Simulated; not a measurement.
**SnGe (honeycomb monolayer): G0W0 under other settings**

Aim: change settings of a G0W0 run on SnGe (honeycomb monolayer) and see what moves.

Program: an electronic-structure code. Level of theory: G0W0 on PBEsol, plane waves, PAW; PAW set soft_1. Results are calculated unless marked as measured.

In doubt: GW ran without a cut-off Coulomb interaction for the vacuum (step 4), so the values of those runs are not to be relied on.

## (1) Starting point

The cell holds 2 atoms: 1 Sn and 1 Ge. Cell: a = 4.302 Å, b = 4.302 Å, c = 24.700 Å, α = 90.0°, β = 90.0°, γ = 120.0°. Vacuum lies along c.

The structure was relaxed with PBEsol. The runs that relaxed it are not among those shown. The Coulomb interaction is cut off across the vacuum.

## (2) The base run: 3×3×1 mesh, 356 empty bands, screening to 54 eV, PAW set soft_1 files

G0W0 replaces the xc potential by the self-energy, built once from these orbitals. Only a window of levels is corrected, while the sums run over the empty bands that the input names. This step takes PAW set soft_1 files.

Contents of input.yaml:

```yaml
crystal:
  lattice:
    - [4.3015682182, 0.0, 0.0]
    - [-2.1507841091, 3.725267353, 0.0]
    - [0.0, 0.0, 24.7]
  atoms:
    - { symbol: Sn, position: [0.3333333333, 0.6666666667, 0.484847451] }
    - { symbol: Ge, position: [0.6666666667, 0.3333333333, 0.515152549] }
  periodic: [true, true, false]
kpoints:
  mp_grid: { grid: [3, 3, 1] }
hamiltonian:
  xc: pbesol
  pseudopotentials: { kind: paw, paw: { folder: soft_1 }, xc_functional: pbe }
scf:
  occupations: { method: fixed }
gw:
  n_empty_bands: 356
  ecut_chi: 54.0
  qp_bands: [v2, c2]
  qp_kpoints: band_edges
  screening: { model: contour_deformation }
```

Started as:

```
> dft run input.yaml --threads 8 --pin off --max-ram 17510MiB --backend cpu --events-out ev --progress --plain --runs-dir out
```

Numbers of over 12 decimals in the logs are rounded to 6 here.

The program printed:

```text
Engine: dft, aarch64-unknown-linux-gnu
Pseudopotentials: kind: paw
Pseudopotential: Sn, paw, valence charge 14, recommended cutoff 420 eV (normal), soft_1/Sn.paw
Pseudopotential: Ge, paw, valence charge 14, recommended cutoff 420 eV (normal), soft_1/Ge.paw
Functional definition: PBEsol
  exchange = pbesol_x
  correlation = pbesol_c
Crystal: 2 atoms, lattice volume = 395.805 Å³
Basis set: ecut = 420 eV, 7673 PW (Γ)
Bands: 18, of which v1, the nominal top of the filled ones, is band 14 counted from 1 (13 counted from 0)
Symmetry: 6 space group operations
Space group: P3m1 (ITA 156), of the structure as read, at distance tolerance 7.3e-5 Å
k-points: 3 of 9 (time reversal used)
Non-local potential: Sn, projectors of the file, l = 0: 2, l = 1: 2, l = 2: 2, l = 3: 1
Non-local potential: Ge, projectors of the file, l = 0: 2, l = 1: 2, l = 2: 3, l = 3: 1
PAW form: soft (Blöchl's): semilocal exchange-correlation on the pseudo side does not see the compensation charge
PAW frozen core: Sn, regenerated for the run's functional, and the local potential with it (the file was generated under x = pbe(κ = 0.804, μ = 0.219515), c = pbe(β = 0.066725))
PAW frozen core: Ge, regenerated for the run's functional, and the local potential with it (the file was generated under x = pbe(κ = 0.804, μ = 0.219515), c = pbe(β = 0.066725))
PAW one-centre angular grid: Sn, 590 points (default); XC on 64 Gauss nodes
PAW one-centre angular grid: Ge, 590 points (default); XC on 64 Gauss nodes
Initial density: superposition of atomic densities (neutral atoms: chi_scale 0, normalization atom)
Initial wavefunctions: pseudopotential atomic-orbital guess
Functional: x = pbesol(κ = 0.804, μ = 0.123457), c = pbesol(β = 0.046)
SCF iter   1: F=—  HF=-10201.974932 eV  |F-HF|=—  |Δ(HF+E_count)|=         —  Δρ=1.21e-2  dr2=1.10e0  ethr=3.10e-3  ⟨swp⟩=6.3  Hψ=276  notcnv=0  defer=4
preconditioner: auto → Resta (q_TF=auto, 1.755 Å⁻¹)  ε∞=1.4  [insulator: Δε(μ)=0.354 eV  Ē_g=8.103 eV  n_scr=30 (ndim 8)  ℏωp=5.3 eV  f_vac=0.777  ε∞_Penn≈1.4  vacuum switching on, ρ_ref=4.8e-3 e/Å³]
SCF iter   2: F=—  HF=-10201.812678 eV  |F-HF|=—  |Δ(HF+E_count)|=   1.62e-1  Δρ=9.36e-3  dr2=1.32e0  ethr=3.10e-3  ⟨swp⟩=4.0  Hψ=109  notcnv=0  defer=6
SCF iter   3: F=—  HF=-10201.768805 eV  |F-HF|=—  |Δ(HF+E_count)|=   4.39e-2  Δρ=5.94e-3  dr2=4.82e-1  ethr=3.10e-3  ⟨swp⟩=4.0  Hψ=80  notcnv=0  defer=6
SCF iter   4: F=—  HF=-10201.708345 eV  |F-HF|=—  |Δ(HF+E_count)|=   6.05e-2  Δρ=3.55e-3  dr2=1.61e-1  ethr=1.72e-3  ⟨swp⟩=2.0  Hψ=89  notcnv=0  defer=5
SCF iter   5: F=—  HF=-10201.683692 eV  |F-HF|=—  |Δ(HF+E_count)|=   2.47e-2  Δρ=1.79e-3  dr2=3.80e-2  ethr=5.76e-4  ⟨swp⟩=2.7  Hψ=64  notcnv=0  defer=6
[...]
SCF iter  10: F=-10201.677177 eV  HF=-10201.677177 eV  |F-HF|=1.35e-8  |Δ(HF+E_count)|=   2.34e-7  Δρ=4.00e-6  dr2=4.09e-8  ethr=3.57e-10  ⟨swp⟩=12.3  Hψ=323  notcnv=0
SCF 1 converged in 10 iterations: F = -10201.677177 eV  dr2 = 4.09e-8
[...]
NSCF: frozen V_eff on 3 k-points
G₀W₀ screening: q 1/3
[... further progress lines ...]
NSCF: frozen V_eff on 1 k-points
SCF converged after 10 iterations
Free energy (F): -10201.677177 eV
Harris-Foulkes:  -10201.677177 eV  (|F-HF|=1.35e-8)
Internal energy: -10201.677177 eV  (E = F + TS)
E sigma→0 (E₀):  -10201.677177 eV
Fermi energy:    -4.346744 eV
--- Per-component energies (eV) ---
  E_band       = -610.168925
  E_kinetic    = 260.348248
  E_local      = -27596.539924  (includes V_loc(G=0)·N_el)
  E_nonlocal   = 364.935933
  E_hartree    = 13558.701657
  E_xc         = -194.331427
  E_vxc        = -143.502525  (∫ρ·V_xc dr)
  E_paw        = -6266.937884  (= ΣΔE_a)
  E_vpaw       = -612.812382  (= ΣTr[D̂ρ^β])
  E_aug_tail   = 0.000309  (compensation charges beyond the density's cutoff)
  E_ewald      = 9670.943134
  E_core_change = 1.202777  (= ΣΔE_core)
  E_smearing   = -0.000000  (= −TS)
  E_closure    = -0.000000  (closes the sum)
  Σ components = -10201.677177   (vs F -10201.677177, Δ=0.00e0)
--- Band table (eV) ---
  k-point 0: bands = [... 10 lower, -14.7003, -7.6249, -4.5913, -4.5913, -3.9364, -2.1136, -0.6655, -0.6655]
  k-point 1: bands = [... 10 lower, -13.6506, -9.8270, -5.9388, -5.7759, -3.0752, -2.3759, 0.0146, 0.9723]
  k-point 2: bands = [... 10 lower, -12.2754, -11.5280, -7.6242, -4.3467, -4.2929, -0.3040, 1.2276, 1.2282]
--- G₀W₀: contour deformation, 9 samples at zero and on the imaginary axis and 1 off it, 9 q-points, 356 empty bands' worth ---
  eigenvalues of the whole cell's RPA ε∞ on this k-mesh (on a slab, of 1 + 4πα/V) = 1.1304, 11493.2402, 11493.2402; static W/v taken at q = 0 is 0.099020
  gw.qp_kpoints: band_edges: 3 of 3 stored k-points solved, in 1 pass; an edge of the gap read off the rows below is read off those points alone
  `?` marks the rows in doubt; gw_qp.tsv's column doubts and the gw_qp event give each row's grounds
    ik  band        ε_KS         Σx   Σc(E_QP)       V_xc       Z   E_QP_lin       E_QP  E_QP is
     0    13     -4.5913   -15.4415     1.7490   -13.7514  0.7182    -4.5312    -4.5324  root
     0    14     -4.5913   -15.4415     1.7490   -13.7514  0.7182    -4.5312    -4.5324  root
     0    15     -3.9364    -9.1235    -3.9770   -13.4505  0.7015    -3.5838    -3.5863  root
     0    16     -2.1136    -4.1799    -3.3431    -7.2474  0.5772    -2.3649    -2.3893  root ?
     1    13     -5.9388   -11.8015     1.4924   -10.3960  0.5440    -5.8619    -5.8520  root ?
     1    14     -5.7759   -14.8874     2.0665   -12.8791  0.6014    -5.7230    -5.7177  root
     1    15     -3.0752    -7.5574    -3.6896   -11.2866  0.6565    -3.0360    -3.0355  root ?
     1    16     -2.3759    -6.7500    -4.0088   -10.7132  0.6373    -2.4213    -2.4215  root
     2    13     -7.6242   -13.7387     2.5680   -11.3204  0.5834    -7.4730    -7.4744  root ?
     2    14     -4.3467   -11.8231     0.8661   -11.0115  0.6230    -4.2933    -4.2924  root
     2    15     -4.2929    -7.5540    -3.1362   -10.6781  0.6325    -4.3047    -4.3051  root
     2    16     -0.3040    -3.8687    -3.8689    -7.4639  0.8012    -0.5756    -0.5777  root
```

Run time: 22 s. Hardware: 8 threads of Arm Neoverse V2, shared host; peak memory 2.6 GiB.

The column dr2 measures how far the density is from self-consistency, as an energy; F and HF (Harris–Foulkes) agree once it is small.

This step gave:

```
bands summed                                 : 370
plane waves in the screening matrix          : 383
q-points in the mesh                         : 9
G0W0 gap on the mesh                         : -0.01272 eV
k of the valence top                         : 0.3333, 0.3333, 0
k of the conduction bottom                   : 0.3333, 0.3333, 0
starting gap on the mesh                     : 0.05382 eV
Z at the valence top                         : 0.6230
Z at the conduction bottom                   : 0.6325
least direct G0W0 gap on the computed points : -0.01272 eV
```

The gap on the mesh goes from 0.05 eV to -0.01 eV, a correction of −0.07 eV. Between the two edge states, bare exchange in place of the xc potential would open the gap by 3.94 eV, and correlation takes back 4.00 eV.

## (3) Variant: taller cell

The cell differs from the one that the last finished run ended in (c 24.700 → 36.700 Å).

input.yaml, the sections that differ from step 2:

```yaml
crystal:
  lattice:
    - [4.3015682182, 0.0, 0.0]
    - [-2.1507841091, 3.725267353, 0.0]
    - [0.0, 0.0, 36.7]
  atoms:
    - { symbol: Sn, position: [0.3333333333, 0.6666666667, 0.4898019629] }
    - { symbol: Ge, position: [0.6666666667, 0.3333333333, 0.5101980371] }
  periodic: [true, true, false]
gw:
  n_empty_bands: 529
  ecut_chi: 54.0
  qp_bands: [v2, c2]
  qp_kpoints: band_edges
  screening: { model: contour_deformation }
# kpoints, hamiltonian, scf: as in step 2
```

The program printed:

```text
[...]
Crystal: 2 atoms, lattice volume = 588.099 Å³
Basis set: ecut = 420 eV, 11421 PW (Γ)
Bands: 18, of which v1, the nominal top of the filled ones, is band 14 counted from 1 (13 counted from 0)
Symmetry: 6 space group operations
[...]
k-points: 3 of 9 (time reversal used)
[...]
SCF iter   1: F=—  HF=-10201.975077 eV  |F-HF|=—  |Δ(HF+E_count)|=         —  Δρ=9.94e-3  dr2=1.10e0  ethr=3.10e-3  ⟨swp⟩=6.3  Hψ=276  notcnv=0  defer=6
[...]
SCF iter  10: F=-10201.677205 eV  HF=-10201.677205 eV  |F-HF|=4.85e-8  |Δ(HF+E_count)|=   2.86e-7  Δρ=3.60e-6  dr2=6.20e-8  ethr=3.57e-10  ⟨swp⟩=14.0  Hψ=294  notcnv=0
SCF 1 converged in 10 iterations: F = -10201.677205 eV  dr2 = 6.20e-8
[...]
NSCF: frozen V_eff on 3 k-points
G₀W₀ screening: q 1/3
[... further progress lines ...]
[...]
SCF converged after 10 iterations
Free energy (F): -10201.677205 eV
[...]
Internal energy: -10201.677205 eV  (E = F + TS)
E sigma→0 (E₀):  -10201.677205 eV
Fermi energy:    -4.346660 eV
[...]
--- Band table (eV) ---
  k-point 0: bands = [... 10 lower, -14.7001, -7.6247, -4.5911, -4.5911, -3.9363, -2.1136, -0.6654, -0.6654]
  k-point 1: bands = [... 10 lower, -13.6505, -9.8269, -5.9387, -5.7757, -3.0751, -2.3758, 0.0141, 0.9199]
  k-point 2: bands = [... 10 lower, -12.2752, -11.5279, -7.6240, -4.3467, -4.2928, -0.3039, 1.2277, 1.2283]
[...]
bands read: the sum over 543 bands ends inside a degenerate multiplet in 1 slot, whose members it reads at an even weight; the widest, k=0: bands 543 to 544 (counted from 1) at 1/2 each
[...]
0    13     -4.5911   -15.4415     1.7489   -13.7514  0.7184    -4.5311    -4.5323  root
     0    14     -4.5911   -15.4415     1.7489   -13.7514  0.7184    -4.5311    -4.5323  root
     0    15     -3.9363    -9.1236    -3.9777   -13.4505  0.7013    -3.5845    -3.5869  root
     0    16     -2.1136    -4.1793    -3.3437    -7.2465  0.5769    -2.3656    -2.3901  root ?
     1    13     -5.9387   -11.8015     1.4918   -10.3960  0.5429    -5.8626    -5.8524  root ?
     1    14     -5.7757   -14.8874     2.0664   -12.8790  0.6012    -5.7230    -5.7177  root
     1    15     -3.0751    -7.5573    -3.6902   -11.2866  0.6567    -3.0365    -3.0360  root ?
     1    16     -2.3758    -6.7499    -4.0096   -10.7130  0.6369    -2.4220    -2.4222  root
     2    13     -7.6240   -13.7387     2.5675   -11.3204  0.5821    -7.4736    -7.4748  root ?
     2    14     -4.3467   -11.8231     0.8653   -11.0114  0.6231    -4.2940    -4.2931  root
     2    15     -4.2928    -7.5539    -3.1371   -10.6781  0.6326    -4.3054    -4.3058  root
     2    16     -0.3039    -3.8687    -3.8697    -7.4638  0.8010    -0.5770    -0.5784  root
```

Run time: 58 s. Hardware: 8 threads; peak memory 5.6 GiB; 6.8 min of CPU time.

The G0W0 gap on the mesh is -0.013 eV.

Against the base:

```tsv
setting	base	variant
empty bands	356	529
cell height (Å)	24.7	36.7
```

```tsv
quantity	variant	base
starting gap on the mesh	0.054	0.054
G0W0 gap on the mesh	-0.013	-0.013
least direct G0W0 gap on the computed points	-0.013	-0.013
Z at the valence top	0.623	0.623
Z at the conduction bottom	0.633	0.632
```

## (4) Variant: repeated sheets, Coulomb interaction not cut

The cell differs from the one that the last finished run ended in (c 36.700 → 12.800 Å).

input.yaml, the sections that differ from step 3:

```yaml
crystal:
  lattice:
    - [4.3015682182, 0.0, 0.0]
    - [-2.1507841091, 3.725267353, 0.0]
    - [0.0, 0.0, 12.8]
  atoms:
    - { symbol: Sn, position: [0.3333333333, 0.6666666667, 0.4707603156] }
    - { symbol: Ge, position: [0.6666666667, 0.3333333333, 0.5292396844] }
  periodic: [true, true, true]
gw:
  n_empty_bands: 184
  ecut_chi: 54.0
  qp_bands: [v2, c2]
  qp_kpoints: band_edges
  screening: { model: contour_deformation }
# kpoints, hamiltonian, scf: as in step 3
```

The program printed:

```text
[...]
Crystal: 2 atoms, lattice volume = 205.113 Å³
Basis set: ecut = 420 eV, 3997 PW (Γ)
Bands: 18, of which v1, the nominal top of the filled ones, is band 14 counted from 1 (13 counted from 0)
Symmetry: 6 space group operations
[...]
k-points: 3 of 9 (time reversal used)
[...]
SCF iter   1: F=—  HF=-10201.974303 eV  |F-HF|=—  |Δ(HF+E_count)|=         —  Δρ=1.68e-2  dr2=1.06e0  ethr=3.10e-3  ⟨swp⟩=5.0  Hψ=248  notcnv=0  defer=6
[...]
SCF iter   8: F=-10201.678160 eV  HF=-10201.678160 eV  |F-HF|=1.33e-7  |Δ(HF+E_count)|=   1.25e-6  Δρ=6.68e-6  dr2=7.91e-8  ethr=3.57e-10  ⟨swp⟩=7.3  Hψ=251  notcnv=0
SCF 1 converged in 8 iterations: F = -10201.678160 eV  dr2 = 7.91e-8
[...]
G₀W₀ screening: q 1/3
[... further progress lines ...]
[...]
SCF converged after 8 iterations
Free energy (F): -10201.678160 eV
[...]
Internal energy: -10201.678160 eV  (E = F + TS)
E sigma→0 (E₀):  -10201.678160 eV
Fermi energy:    -0.999245 eV
[...]
--- Band table (eV) ---
  k-point 0: bands = [... 10 lower, -11.3503, -4.2731, -1.2414, -1.2414, -0.5886, 1.2351, 2.6845, 2.6845]
  k-point 1: bands = [... 10 lower, -10.3007, -6.4768, -2.5879, -2.4260, 0.2752, 0.9742, 3.3456, 4.6724]
  k-point 2: bands = [... 10 lower, -8.9255, -8.1778, -4.2742, -0.9992, -0.9388, 3.0510, 4.5780, 4.5792]
[...]
0    13     -1.2414   -15.4836     1.7876   -13.7514  0.6754    -1.1894    -1.1860  root
     0    14     -1.2414   -15.4836     1.7876   -13.7514  0.6754    -1.1894    -1.1860  root
     0    15     -0.5886    -9.1157    -3.9469   -13.4445  0.7177    -0.2055    -0.2068  root
     0    16      1.2351    -4.0190    -3.3951    -7.1805  0.5854     1.0210     1.0015  root ?
     1    13     -2.5879   -11.9212     1.5706   -10.3978  0.4851    -2.5515    -2.5408  root ?
     1    14     -2.4260   -14.9313     2.1046   -12.8791  0.5866    -2.3804    -2.3735  root ?
     1    15      0.2752    -7.5241    -3.6889   -11.2894  0.6738     0.3475     0.3515  root
     1    16      0.9742    -6.6985    -4.0229   -10.7078  0.6489     0.9607     0.9607  root
     2    13     -4.2742   -13.7879     2.6096   -11.3205  0.6002    -4.1299    -4.1320  root
     2    14     -0.9992   -11.9273     0.9371   -11.0103  0.6443    -0.9795    -0.9792  root
     2    15     -0.9388    -7.5018    -3.1540   -10.6812  0.6545    -0.9140    -0.9134  root
     2    16      3.0510    -3.8284    -3.8552    -7.4760  0.8054     2.8499     2.8435  root
```

It took 5.2 s on 8 threads; peak memory 0.91 GiB; 28 s of CPU time.

Against the base:

```tsv
setting	base	variant
empty bands	356	184
cell height (Å)	24.7	12.8
Coulomb cut-off	across the vacuum	none
```

```tsv
quantity	variant	base
starting gap on the mesh	0.060	0.054
G0W0 gap on the mesh	0.066	-0.013
least direct G0W0 gap on the computed points	0.066	-0.013
Z at the valence top	0.644	0.623
Z at the conduction bottom	0.655	0.632
```

## (5) Results

| Property | Result |
| --- | --- |
| base | -0.01 eV, 22 s |
| taller cell | -0.01 eV, 58 s |
| repeated sheets, Coulomb interaction not cut | 0.07 eV, 5.2 s |

In words: Taller cell: the gap moves by +0.00 eV and the time by a factor of 2.7. The variant differs from the base in empty bands and cell height together, so the change can't be laid to one of them. Repeated sheets, Coulomb interaction not cut: the gap moves by +0.08 eV and the time by a factor of 0.24; such settings are too crude to quote. The variant differs from the base in empty bands, cell height and Coulomb cut-off together, so the change can't be laid to one of them. All runs here use a coarse mesh and modest cutoffs; they test settings and are not final values. The mesh in the plane is coarse for a sheet; gap and any exciton binding can still move on denser ones. The many-body steps are scalar-relativistic: spin-orbit coupling is not in them.

[Paths, hosts, dates, memory and timing lines, banners, echoed tables and standing remarks are left out of the program output.]

[Logs are printed without paths, hosts, clocks, repeated set-up lines and the standing remarks that a program may print on its own settings, such as how far it seeks lower states.]

[Runs of the session that timed out or met a known fault of the program may be left out.]

[Cells called generated may have been cut or substituted from an entry of the Crystallography Open Database or the Materials Project.]

[Hosts, paths, dates, database ids (printed as entryN), source tags and the programs' standing remarks are cut or masked in the printed files.]
